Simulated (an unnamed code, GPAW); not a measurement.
## Optical response of MnAuF3 (model structure)

Aim: the dielectric function of MnAuF3 (model structure), and the optical constants that follow from it. The cell was made here by substitution or stacking, whether or not such a phase is known. It was built so: All Ag replaced by Au and Zn replaced by Mn in the Pm-3m structure of ZnAgF3. The cell is first relaxed with the unnamed code.

Method: DFT, revPBE, plane-wave PAW (GPAW data sets), scalar-relativistic, RPA, optical limit, in GPAW 26.7.0.

## 1. Set-up

Symmetry: Pm-3m, No. 221, cubic system. Conventional cell: a = 3.954 Å, b = 3.954 Å, c = 3.954 Å, α = 90.00°, β = 90.00°, γ = 90.00°. Au has 12 F at 2.80 Å nearest. Nearest to Mn lie 6 F at 1.98 Å. Nearest to F lie 2 Mn at 1.98 Å. All Ag replaced by Au and Zn replaced by Mn in the Pm-3m structure of ZnAgF3. Farther neighbours and most contacts between anions are not listed.

## 2. Relaxation

The structure was built or cut out here, so it is relaxed before any spectrum is computed.

This step: DFT, revPBE, plane-wave PAW, default files, scalar-relativistic, relaxation (unnamed code).

input.yaml

```yaml
crystal:
  lattice:
    - [3.95394521, 0.0, 0.0]
    - [0.0, 3.95394521, 0.0]
    - [0.0, 0.0, 3.95394521]
  atoms:
    - { symbol: Au, position: [0.0, 0.0, 0.0] }
    - { symbol: Mn, position: [0.5, 0.5, 0.5], spin: 4.0 }
    - { symbol: F, position: [0.5, 0.0, 0.5] }
    - { symbol: F, position: [0.0, 0.5, 0.5] }
    - { symbol: F, position: [0.5, 0.5, 0.0] }
magnetization:
  spin_polarized: true
kpoints:
  mp_grid: { grid: [6, 6, 6] }
scf:
  occupations: { method: fermi_dirac, width: 0.05 }
hamiltonian:
  xc: revpbe
output:
  forces: true
  stress: true
relax:
  f_tol: 0.02
  max_steps: 50
  cell: {}
```

Command:

```
> dft run input.yaml --threads 1 --pin off --max-ram 4096MiB --backend cpu --events-out ev --progress --plain --runs-dir out
```

Numbers of over 12 decimals in the logs are rounded to 6 here.

Log:

```text
Engine: dft, aarch64-unknown-linux-gnu
Pseudopotentials: kind: paw
Pseudopotential: Au, paw, valence charge 19, recommended cutoff 420 eV (normal), Au.paw
Pseudopotential: Mn, paw, valence charge 15, recommended cutoff 420 eV (normal), Mn.paw
Pseudopotential: F, paw, valence charge 7, recommended cutoff 420 eV (normal), F.paw
Functional definition: revPBE
  parameter kappa = 1.245
  parameter beta = 0.066725
  exchange = pbe_x(kappa = kappa, mu = beta*pi^2/3)
  correlation = pbe_c(beta = beta)
Crystal: 5 atoms, lattice volume = 61.815 Å³
Basis set: ecut = 420 eV, 1213 PW (Γ), exchange–correlation on 54×54×54 points (8 copies of the dense FFT grid, shifted against one another)
Bands: 36, of which v1, the nominal top of the filled ones, is band 28 counted from 1 (27 counted from 0)
Symmetry: 48 space group operations
Space group: Pm-3m (ITA 221), of the structure as read, at distance tolerance 4.0e-5 Å
Magnetic group: BNS 221.92 (UNI 1594), of the structure as read, at distance tolerance 4.0e-5 Å
k-points: 20 of 216
Non-local potential: Au, projectors of the file, l = 0: 3, l = 1: 2, l = 2: 2, l = 3: 1
Non-local potential: Mn, projectors of the file, l = 0: 3, l = 1: 2, l = 2: 3, l = 3: 1
Non-local potential: F, projectors of the file, l = 0: 2, l = 1: 2, l = 2: 1
PAW form: soft (Blöchl's): semilocal exchange-correlation on the pseudo side does not see the compensation charge
PAW frozen core: Au, regenerated for the run's functional, and the local potential with it (the file was generated under x = pbe(κ = 0.804, μ = 0.219515), c = pbe(β = 0.066725))
PAW frozen core: Mn, regenerated for the run's functional, and the local potential with it (the file was generated under x = pbe(κ = 0.804, μ = 0.219515), c = pbe(β = 0.066725))
PAW frozen core: F, regenerated for the run's functional, and the local potential with it (the file was generated under x = pbe(κ = 0.804, μ = 0.219515), c = pbe(β = 0.066725))
PAW one-centre angular grid: Au, 590 points (default); XC on 64 Gauss nodes
PAW one-centre angular grid: Mn, 590 points (default); XC on 64 Gauss nodes
PAW one-centre angular grid: F, 110 points (default); XC on 64 Gauss nodes
Initial density: superposition of atomic densities (chi_scale 0.1, normalization cell, long waves kept (reshape's long-wave potential 0.01 eV rms))
Starting moments: Σ|m| = 4 μB on 1 of 5 sites
Initial wavefunctions: pseudopotential atomic-orbital guess
Functional: x = revpbe(κ = 1.245, μ = 0.219515), c = pbe(β = 0.066725)
SCF iter   1: F=—  HF=-19494.736029 eV  |F-HF|=—  |Δ(HF+E_count)|=         —  Δρ=1.44e-1 (↑1.44e-1 ↓1.24e-1)  dr2=3.81e1  dr2_m=4.20e-1  M=4.242 μB ∫|m|=4.242 μB  β_m=0.30  ethr=3.10e-3  ⟨swp⟩=6.0  Hψ=5373  notcnv=0  defer=1
Mixer restart at iter 1: flushing history
preconditioner: auto → Kerker (q_TF=auto, 2.676 Å⁻¹)  [metal: Δε(μ)=0.001 eV  Ē_g=12.589 eV  σ=0.050 eV  W_gap=0.01  n_scr=18 (ndim 8)  ℏωp=29.5 eV  f_vac=0.000  D(μ)=3.78/eV (n_scr^D=32)]
spin=Collinear: Kerker preconditioning applied to the charge; magnetization (m = ρ↑ − ρ↓) channel mixes plain (no charge-response kernel on spin).
SCF iter   2: F=—  HF=-19490.722868 eV  |F-HF|=—  |Δ(HF+E_count)|=    4.01e0  Δρ=6.92e-2 (↑6.92e-2 ↓3.41e-2)  dr2=6.33e0  dr2_m=4.77e-1  M=4.552 μB ∫|m|=4.552 μB  β_m=0.38  ethr=3.10e-3  ⟨swp⟩=3.1  Hψ=3340  notcnv=0  defer=58
SCF iter   3: F=—  HF=-19489.735026 eV  |F-HF|=—  |Δ(HF+E_count)|=   9.88e-1  Δρ=3.10e-2 (↑3.10e-2 ↓1.72e-2)  dr2=9.27e-1  dr2_m=1.96e-1  M=4.729 μB ∫|m|=4.729 μB  β_m=0.62  ethr=3.10e-3  ⟨swp⟩=2.8  Hψ=2909  notcnv=0  defer=58
SCF iter   4: F=—  HF=-19489.580531 eV  |F-HF|=—  |Δ(HF+E_count)|=   1.54e-1  Δρ=1.58e-2 (↑1.58e-2 ↓7.90e-3)  dr2=1.40e-1  dr2_m=2.51e-2  M=4.620 μB ∫|m|=4.624 μB  β_m=0.81  ethr=1.69e-3  ⟨swp⟩=2.5  Hψ=3153  notcnv=0  defer=58
SCF iter   5: F=—  HF=-19489.653511 eV  |F-HF|=—  |Δ(HF+E_count)|=         —  Δρ=5.88e-3 (↑4.26e-3 ↓5.88e-3)  dr2=1.91e-2  dr2_m=8.07e-3  M=4.638 μB ∫|m|=4.641 μB  β_m=0.81  ethr=2.55e-4  ⟨swp⟩=2.5  Hψ=2893  notcnv=0  defer=71
Mixer restart at iter 5: flushing history
SCF iter   6: F=—  HF=-19489.659248 eV  |F-HF|=—  |Δ(HF+E_count)|=   5.74e-3  Δρ=4.30e-3 (↑4.30e-3 ↓1.82e-3)  dr2=1.55e-2  dr2_m=1.31e-3  M=4.587 μB ∫|m|=4.595 μB  β_m=0.76  ethr=3.47e-5  ⟨swp⟩=2.0  Hψ=2489  notcnv=0  defer=71
SCF iter   7: F=—  HF=-19489.660048 eV  |F-HF|=—  |Δ(HF+E_count)|=   8.00e-4  Δρ=1.42e-3 (↑1.42e-3 ↓9.84e-4)  dr2=8.05e-4  dr2_m=6.08e-4  M=4.613 μB ∫|m|=4.620 μB  β_m=0.78  ethr=2.81e-5  ⟨swp⟩=2.1  Hψ=2609  notcnv=0  defer=71
SCF iter   8: F=—  HF=-19489.660215 eV  |F-HF|=—  |Δ(HF+E_count)|=   1.67e-4  Δρ=7.81e-4 (↑5.41e-4 ↓7.81e-4)  dr2=6.51e-4  dr2_m=2.58e-5  M=4.608 μB ∫|m|=4.616 μB  β_m=0.72  ethr=1.46e-6  ⟨swp⟩=2.0  Hψ=2606  notcnv=0  defer=71
SCF iter   9: F=—  HF=-19489.660212 eV  |F-HF|=—  |Δ(HF+E_count)|=   2.60e-6  Δρ=4.83e-4 (↑4.83e-4 ↓1.39e-4)  dr2=1.23e-4  dr2_m=3.41e-5  M=4.610 μB ∫|m|=4.618 μB  β_m=0.86  ethr=1.18e-6  ⟨swp⟩=2.0  Hψ=2110  notcnv=0  defer=71
SCF iter  10: F=—  HF=-19489.660288 eV  |F-HF|=—  |Δ(HF+E_count)|=   7.55e-5  Δρ=2.97e-4 (↑2.97e-4 ↓7.47e-5)  dr2=7.15e-5  dr2_m=1.00e-5  M=4.611 μB ∫|m|=4.619 μB  β_m=0.93  ethr=2.23e-7  ⟨swp⟩=1.9  Hψ=1685  notcnv=0  defer=72
SCF iter  11: F=—  HF=-19489.659643 eV  |F-HF|=—  |Δ(HF+E_count)|=   6.45e-4  Δρ=1.10e-4 (↑1.10e-4 ↓3.86e-5)  dr2=5.08e-6  dr2_m=1.83e-6  M=4.608 μB ∫|m|=4.617 μB  β_m=0.96  ethr=1.30e-7  ⟨swp⟩=2.1  Hψ=2283  notcnv=0  defer=74
SCF iter  12: F=—  HF=-19489.659645 eV  |F-HF|=—  |Δ(HF+E_count)|=   2.33e-6  Δρ=1.88e-5 (↑1.88e-5 ↓1.27e-5)  dr2=8.30e-7  dr2_m=2.67e-8  M=4.609 μB ∫|m|=4.618 μB  β_m=0.88  ethr=9.23e-9  ⟨swp⟩=2.3  Hψ=2259  notcnv=0  defer=75
SCF iter  13: F=—  HF=-19489.659645 eV  |F-HF|=—  |Δ(HF+E_count)|=   1.95e-7  Δρ=2.79e-5 (↑2.79e-5 ↓6.64e-6)  dr2=6.98e-7  dr2_m=9.74e-8  M=4.609 μB ∫|m|=4.618 μB  β_m=0.94  ethr=1.51e-9  ⟨swp⟩=2.1  Hψ=2019  notcnv=0  defer=75
SCF iter  14: F=-19489.659645 eV  HF=-19489.659645 eV  |F-HF|=4.29e-10  |Δ(HF+E_count)|=   2.24e-8  Δρ=3.02e-6 (↑2.67e-6 ↓3.02e-6)  dr2=1.32e-8  dr2_m=5.05e-10  M=4.609 μB ∫|m|=4.617 μB  ethr=1.82e-10  ⟨swp⟩=2.5  Hψ=4288  notcnv=0
SCF 1 converged in 14 iterations: F = -19489.659645 eV  dr2 = 1.32e-8
  greatest PAW one-centre occupation: 1.003 electrons in one spin orbital (limit 2), on the Mn atom at site 1 (counted from 0), in its partial waves of l = 1
[...]
SCF iter   9: F=-19490.141145 eV  HF=-19490.141145 eV  |F-HF|=1.42e-8  |Δ(HF+E_count)|=   1.20e-7  Δρ=1.57e-6 (↑1.57e-6 ↓1.39e-6)  dr2=6.82e-9  dr2_m=9.09e-11  M=4.703 μB ∫|m|=4.711 μB  ethr=2.21e-10  ⟨swp⟩=2.5  Hψ=5040  notcnv=0
SCF 3 converged in 9 iterations: F = -19490.141145 eV  dr2 = 6.82e-9
relax step   3: F+E_penalty+E_count = -19490.14114458 eV  Δ(F+E_penalty+E_count) = -4.648e-2 eV  max|allowed force component| = 9.671e-29 eV/Å  Δτ_max = 0.0000 Å  P = +0.750 GPa  Ω = 71.302 Å³  energy of the carried Pulay correction = -3.080e-2 eV  (9 SCF iters, dr2 threshold 5.00e-7 eV, accepted)
[...]
relax step   4: F+E_penalty+E_count = -19490.14084400 eV  Δ(F+E_penalty+E_count) = +3.006e-4 eV  max|allowed force component| = 9.708e-29 eV/Å  Δτ_max = 0.0000 Å  P = +0.033 GPa  Ω = 71.829 Å³  energy of the carried Pulay correction = -3.238e-2 eV  (8 SCF iters, dr2 threshold 5.00e-7 eV, accepted)
[...]
relax step   5: F+E_penalty+E_count = -19490.22516710 eV  Δ(F+E_penalty+E_count) = -8.432e-2 eV  max|allowed force component| = 1.484e-28 eV/Å  Δτ_max = 0.0000 Å  P = +1.990 GPa  Ω = 71.829 Å³  stress off target by 1.99e0 GPa  SCF on the basis re-selected at this cell (its energy is not comparable with the rows above)  (12 SCF iters)
[...]
relax step   6: F+E_penalty+E_count = -19490.23154514 eV  Δ(F+E_penalty+E_count) = -6.378e-3 eV  max|allowed force component| = 1.641e-29 eV/Å  Δτ_max = 0.0000 Å  P = +0.487 GPa  Ω = 73.313 Å³  energy of the carried Pulay correction = -4.955e-3 eV  (8 SCF iters, dr2 threshold 5.00e-7 eV, accepted)
[...]
relax step   7: F+E_penalty+E_count = -19490.23035588 eV  Δ(F+E_penalty+E_count) = +1.189e-3 eV  max|allowed force component| = 1.354e-29 eV/Å  Δτ_max = 0.0000 Å  P = -0.003 GPa  Ω = 73.835 Å³  energy of the carried Pulay correction = -6.926e-3 eV  (7 SCF iters, dr2 threshold 5.00e-7 eV, accepted)
iter 1 solved again at ethr=1.09e-7 eV; its pass at ethr=3.10e-3 eV (dr2=5.98e-5 eV) is discarded
SCF iter   1: F=—  HF=-19490.237271 eV  |F-HF|=—  |Δ(HF+E_count)|=         —  Δρ=1.72e-4 (↑1.72e-4 ↓1.60e-4)  dr2=1.15e-5  dr2_m=4.41e-7  M=4.722 μB ∫|m|=4.730 μB  β_m=0.65  ethr=1.09e-7  ⟨swp⟩=3.0  Hψ=9326  notcnv=0
preconditioner: auto → Kerker (q_TF=auto, 2.396 Å⁻¹)  [metal: Δε(μ)=0.043 eV  Ē_g=12.420 eV  σ=0.050 eV  W_gap=0.21  n_scr=18 (ndim 8)  ℏωp=27.0 eV  f_vac=0.040  D(μ)=1.19/eV (n_scr^D=6)]
spin=Collinear: Kerker preconditioning applied to the charge; magnetization (m = ρ↑ − ρ↓) channel mixes plain (no charge-response kernel on spin).
SCF iter   2: F=—  HF=-19490.237589 eV  |F-HF|=—  |Δ(HF+E_count)|=   3.18e-4  Δρ=6.25e-5 (↑6.02e-5 ↓6.25e-5)  dr2=4.35e-6  dr2_m=4.36e-8  M=4.722 μB ∫|m|=4.730 μB  β_m=0.49  ethr=2.09e-8  ⟨swp⟩=2.0  Hψ=2172  notcnv=0
SCF iter   3: F=—  HF=-19490.237619 eV  |F-HF|=—  |Δ(HF+E_count)|=   3.06e-5  Δρ=3.31e-5 (↑3.31e-5 ↓3.27e-5)  dr2=4.73e-7  dr2_m=7.45e-9  M=4.722 μB ∫|m|=4.730 μB  β_m=0.62  ethr=7.91e-9  ⟨swp⟩=2.2  Hψ=1830  notcnv=0
SCF iter   4: F=—  HF=-19490.237633 eV  |F-HF|=—  |Δ(HF+E_count)|=   1.34e-5  Δρ=1.35e-5 (↑1.35e-5 ↓1.29e-5)  dr2=7.53e-8  dr2_m=3.39e-9  M=4.722 μB ∫|m|=4.730 μB  β_m=0.81  ethr=8.61e-10  ⟨swp⟩=2.2  Hψ=1988  notcnv=0
SCF iter   5: F=—  HF=-19490.237635 eV  |F-HF|=—  |Δ(HF+E_count)|=   2.47e-6  Δρ=3.93e-6 (↑3.93e-6 ↓3.34e-6)  dr2=2.55e-8  dr2_m=9.40e-10  M=4.722 μB ∫|m|=4.730 μB  β_m=0.91  ethr=1.37e-10  ⟨swp⟩=2.0  Hψ=2269  notcnv=0
SCF iter   6: F=—  HF=-19490.237635 eV  |F-HF|=—  |Δ(HF+E_count)|=   1.37e-7  Δρ=4.75e-6 (↑4.75e-6 ↓1.75e-6)  dr2=3.69e-8  dr2_m=2.30e-9  M=4.722 μB ∫|m|=4.730 μB  β_m=0.85  ethr=4.64e-11  ⟨swp⟩=2.1  Hψ=2162  notcnv=0
SCF iter   7: F=—  HF=-19490.237635 eV  |F-HF|=—  |Δ(HF+E_count)|=   1.46e-8  Δρ=9.24e-7 (↑9.24e-7 ↓6.86e-7)  dr2=3.45e-9  dr2_m=6.39e-11  M=4.722 μB ∫|m|=4.730 μB  β_m=0.92  ethr=4.64e-11  ⟨swp⟩=2.0  Hψ=2017  notcnv=0
SCF iter   8: F=—  HF=-19490.237638 eV  |F-HF|=—  |Δ(HF+E_count)|=   2.27e-6  Δρ=4.34e-7 (↑4.34e-7 ↓3.36e-7)  dr2=2.20e-10  dr2_m=3.02e-11  M=4.722 μB ∫|m|=4.730 μB  β_m=0.96  ethr=6.27e-12  ⟨swp⟩=2.0  Hψ=2514  notcnv=0
SCF iter   9: F=—  HF=-19490.237638 eV  |F-HF|=—  |Δ(HF+E_count)|=  4.62e-10  Δρ=1.19e-7 (↑1.19e-7 ↓1.06e-7)  dr2=2.45e-11  dr2_m=1.88e-12  M=4.722 μB ∫|m|=4.730 μB  β_m=0.98  ethr=1.00e-12  ⟨swp⟩=2.0  Hψ=2208  notcnv=0
SCF iter  10: F=-19490.237638 eV  HF=-19490.237638 eV  |F-HF|=0.00e0  |Δ(HF+E_count)|=  3.64e-11  Δρ=1.01e-7 (↑1.01e-7 ↓4.51e-8)  dr2=1.38e-11  dr2_m=1.29e-12  M=4.722 μB ∫|m|=4.730 μB  ethr=1.00e-12  ⟨swp⟩=2.4  Hψ=4108  notcnv=0
SCF 8 converged in 10 iterations: F = -19490.237638 eV  dr2 = 1.38e-11
relax step   8: F+E_penalty+E_count = -19490.23763759 eV  Δ(F+E_penalty+E_count) = -7.282e-3 eV  max|allowed force component| = 1.636e-29 eV/Å  Δτ_max = 0.0000 Å  P = +0.033 GPa  Ω = 73.835 Å³  stress off target by 3.30e-2 GPa  SCF on the basis re-selected at this cell (its energy is not comparable with the rows above)  (10 SCF iters)
basis re-selected at this cell: Δ(F+E_penalty+E_count) = -7.282e-3 eV, ΔP = +0.036 GPa vs the last step (what re-selecting the basis moved, of the pressure what is left beyond the Pulay correction that the steps carried, after the strain that the cell walked since its last selection, with what the two solves' SCF thresholds leave and, on support functions, any second-order correction that the steps lacked; it is no m [...]
SCF converged after 10 iterations
Magnetization: 4.7216 μB (29.8608 up, 25.1392 down)
Absolute magnetization: 4.7297 μB (∫|ρ↑−ρ↓|, with the PAW one-centre terms)
Spin contamination: 0.0248 ħ² per cell (⟨S²⟩ above its minimum at these occupations)
Per-site moments (μB) at R_I (Å): [(0.00576464, 1.223668), (4.014512, 0.865264), (0.053478, 0.865264), (0.053478, 0.865264), (0.053478, 0.865264)]
Free energy (F): -19490.237638 eV
Harris-Foulkes:  -19490.237638 eV  (|F-HF|=0.00e0)
Internal energy: -19490.227670 eV  (E = F + TS)
E sigma→0 (E₀):  -19490.232654 eV
Entropy (-TS):   -0.009967 eV (-1.993 meV/atom)
Fermi energy:    8.167814 eV
--- Per-component energies (eV) ---
  E_band       = -794.178702
  E_kinetic    = 1520.960849
  E_local      = -6327.345544  (includes V_loc(G=0)·N_el)
  E_nonlocal   = 550.348333
  E_hartree    = 2524.780548
  E_xc         = -574.728453
  E_vxc        = -716.714179  (∫ρ·V_xc dr)
  E_paw        = -11634.989730  (= ΣΔE_a)
  E_vpaw       = -870.996647  (= ΣTr[D̂ρ^β])
  E_aug_tail   = 0.007546  (compensation charges beyond the density's cutoff)
  E_ewald      = -5549.141532
  E_core_change = -0.119687  (= ΣΔE_core)
  E_smearing   = -0.009967  (= −TS)
  E_closure    = -0.000000  (closes the sum)
  Σ components = -19490.237638   (vs F -19490.237638, Δ=0.00e0)
--- Forces (eV/Å), atoms counted from 1 ---
  atom   1  Au    -0.00000000     0.00000000    -0.00000000
  atom   2  Mn    -0.00000000     0.00000000     0.00000000
  atom   3  F      0.00000000     0.00000000     0.00000000
  atom   4  F     -0.00000000     0.00000000    -0.00000000
  atom   5  F     -0.00000000    -0.00000000     0.00000000
  max |Σ_I F_I| component: 2.34e-29 eV/Å
--- Stress (GPa, compression-positive) ---
        0.032998       0.000000      -0.000000
        0.000000       0.032998       0.000000
       -0.000000       0.000000       0.032998
  P = ⅓ Tr σ = 0.0330 GPa (0.330 kbar)
--- Relaxed structure (6 steps of the walk, 6 accepted, 2 SCFs on fresh bases) ---
  F+E_penalty+E_count = -19490.23763759 eV   max|allowed force component| = 1.636e-29 eV/Å   (the final SCF, on the basis selected at the relaxed cell)
  cell:  # Å, volume = 73.8352 Å³
    - [4.195218, 0, 0]
    - [0, 4.195218, 0.0]
    - [0, 0.0, 4.195218]
  atoms:
    - { symbol: Au, position: [0, 0, 0] }
    - { symbol: Mn, position: [0.5, 0.5, 0.5] }
    - { symbol: F, position: [0.5, 0, 0.5] }
    - { symbol: F, position: [0, 0.5, 0.5] }
    - { symbol: F, position: [0.5, 0.5, 0] }
```

Wall time 44 s (1 thread of Arm Neoverse V2, shared host); peak memory 0.41 GiB.

Relaxation path:

```csv
step,energy less that of the first step (eV),largest force component (eV/Å),pressure (GPa),volume (Å³)
1,0.0000,0.0000,18.27,61.81
2,-0.4350,0.0000,5.28,68.27
3,-0.4815,0.0000,0.75,71.30
4,-0.4812,0.0000,0.03,71.83
5*,-0.5655,0.0000,1.99,71.83
6,-0.5719,0.0000,0.49,73.31
7,-0.5707,0.0000,0.00,73.84
8*,-0.5780,0.0000,0.03,73.84
```

Relaxation steps marked * repeat the geometry before them on a plane-wave basis chosen anew for their cell, so energy and pressure can jump there.

The run keeps the 48 symmetry operations that it works with, so distortions that break them were not tested.

```csv
"conventional cell, symmetrised",before,after,change
a (Å),3.954,4.195,+6.1 %
b (Å),3.954,4.195,+6.1 %
c (Å),3.954,4.195,+6.1 %
volume (Å³/atom),12.36,14.77,+19.4 %
```

The relaxed structure:

```cif
data_structure
_symmetry_space_group_name_H-M 'P 1'
_symmetry_Int_Tables_number 1
_cell_length_a 4.1952
_cell_length_b 4.1952
_cell_length_c 4.1952
_cell_angle_alpha 90.000
_cell_angle_beta 90.000
_cell_angle_gamma 90.000
_cell_volume 73.84
loop_
_atom_site_label
_atom_site_type_symbol
_atom_site_fract_x
_atom_site_fract_y
_atom_site_fract_z
_atom_site_occupancy
Au1 Au 0.00000 0.00000 0.00000 1
Mn2 Mn 0.50000 0.50000 0.50000 1
F3 F 0.50000 0.00000 0.50000 1
F4 F 0.00000 0.50000 0.50000 1
F5 F 0.50000 0.50000 0.00000 1
```

The relaxation ends with a pressure of 0.03 GPa.

(Continued in part 2 of 3.)

[Machine, clock and banner lines and Python warnings are left out of the logs.]

[Logs are printed without paths, hosts, clocks, repeated set-up lines and the standing remarks that a program may print on its own settings, such as how far it seeks lower states.]

[Hosts, paths, dates, database ids (printed as entryN), source tags and the programs' standing remarks are cut or masked in the printed files.]
